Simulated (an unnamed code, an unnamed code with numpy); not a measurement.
Computed results, one entry a study.

```json
{"subject": "Carriers in GaN", "lattice_ang": [[0.0, 2.2491, 2.2491], [2.2491, 0.0, 2.2491], [2.2491, 2.2491, 0.0]], "atoms": [["Ga", 0.0, 0.0, 0.0], ["N", 0.25, 0.25, 0.25]], "method": "DFT r2SCAN, scalar-relativistic, plane waves, PAW; PAW set soft_1", "program": "unnamed code and the unnamed code with numpy post-processing", "settings_of_one_run": "cutoff 500 eV, 10×10×10 k-mesh, fixed occupations, PAW set soft 1", "cost": "5 runs, 11 s in all on 8 threads of Intel Xeon at 2.70GHz, shared host (the runs of this entry)", "notes": "The valence top is 3-fold degenerate, so holes have several branches whose masses depend on direction. Spin–orbit coupling, left out here, would split a branch off, which lowers the hole density of states and the p-type Seebeck coefficient. Semilocal functionals usually give gaps that are too small, and light masses that are too light along with them. Spin–orbit coupling is left out, which can shift and split bands of the heavier elements.", "results": {"gap": "2.168 eV, direct", "valence_band_maximum": "Γ", "conduction_band_minimum": "Γ", "electron_masses_m": "0.171, 0.171, 0.171", "hole_masses_along_100_from_the_top_branch_down_m": "0.859, 0.859, 0.178", "hole_masses_along_111_from_the_top_branch_down_m": "1.93, 1.93, 0.144", "seebeck_coefficient_at_300_k_p_type_1e19_cm_minus3_x_y_z": "445, 445, 445 µV/K"}}
```

[Launcher and loader lines and one remark on files are left out of these logs.]

[Logs are printed without paths, hosts, clocks, repeated set-up lines and the standing remarks that a program may print on its own settings, such as how far it seeks lower states.]

[Hosts, paths, dates, database ids (printed as entryN), source tags and the programs' standing remarks are cut or masked in the printed files.]
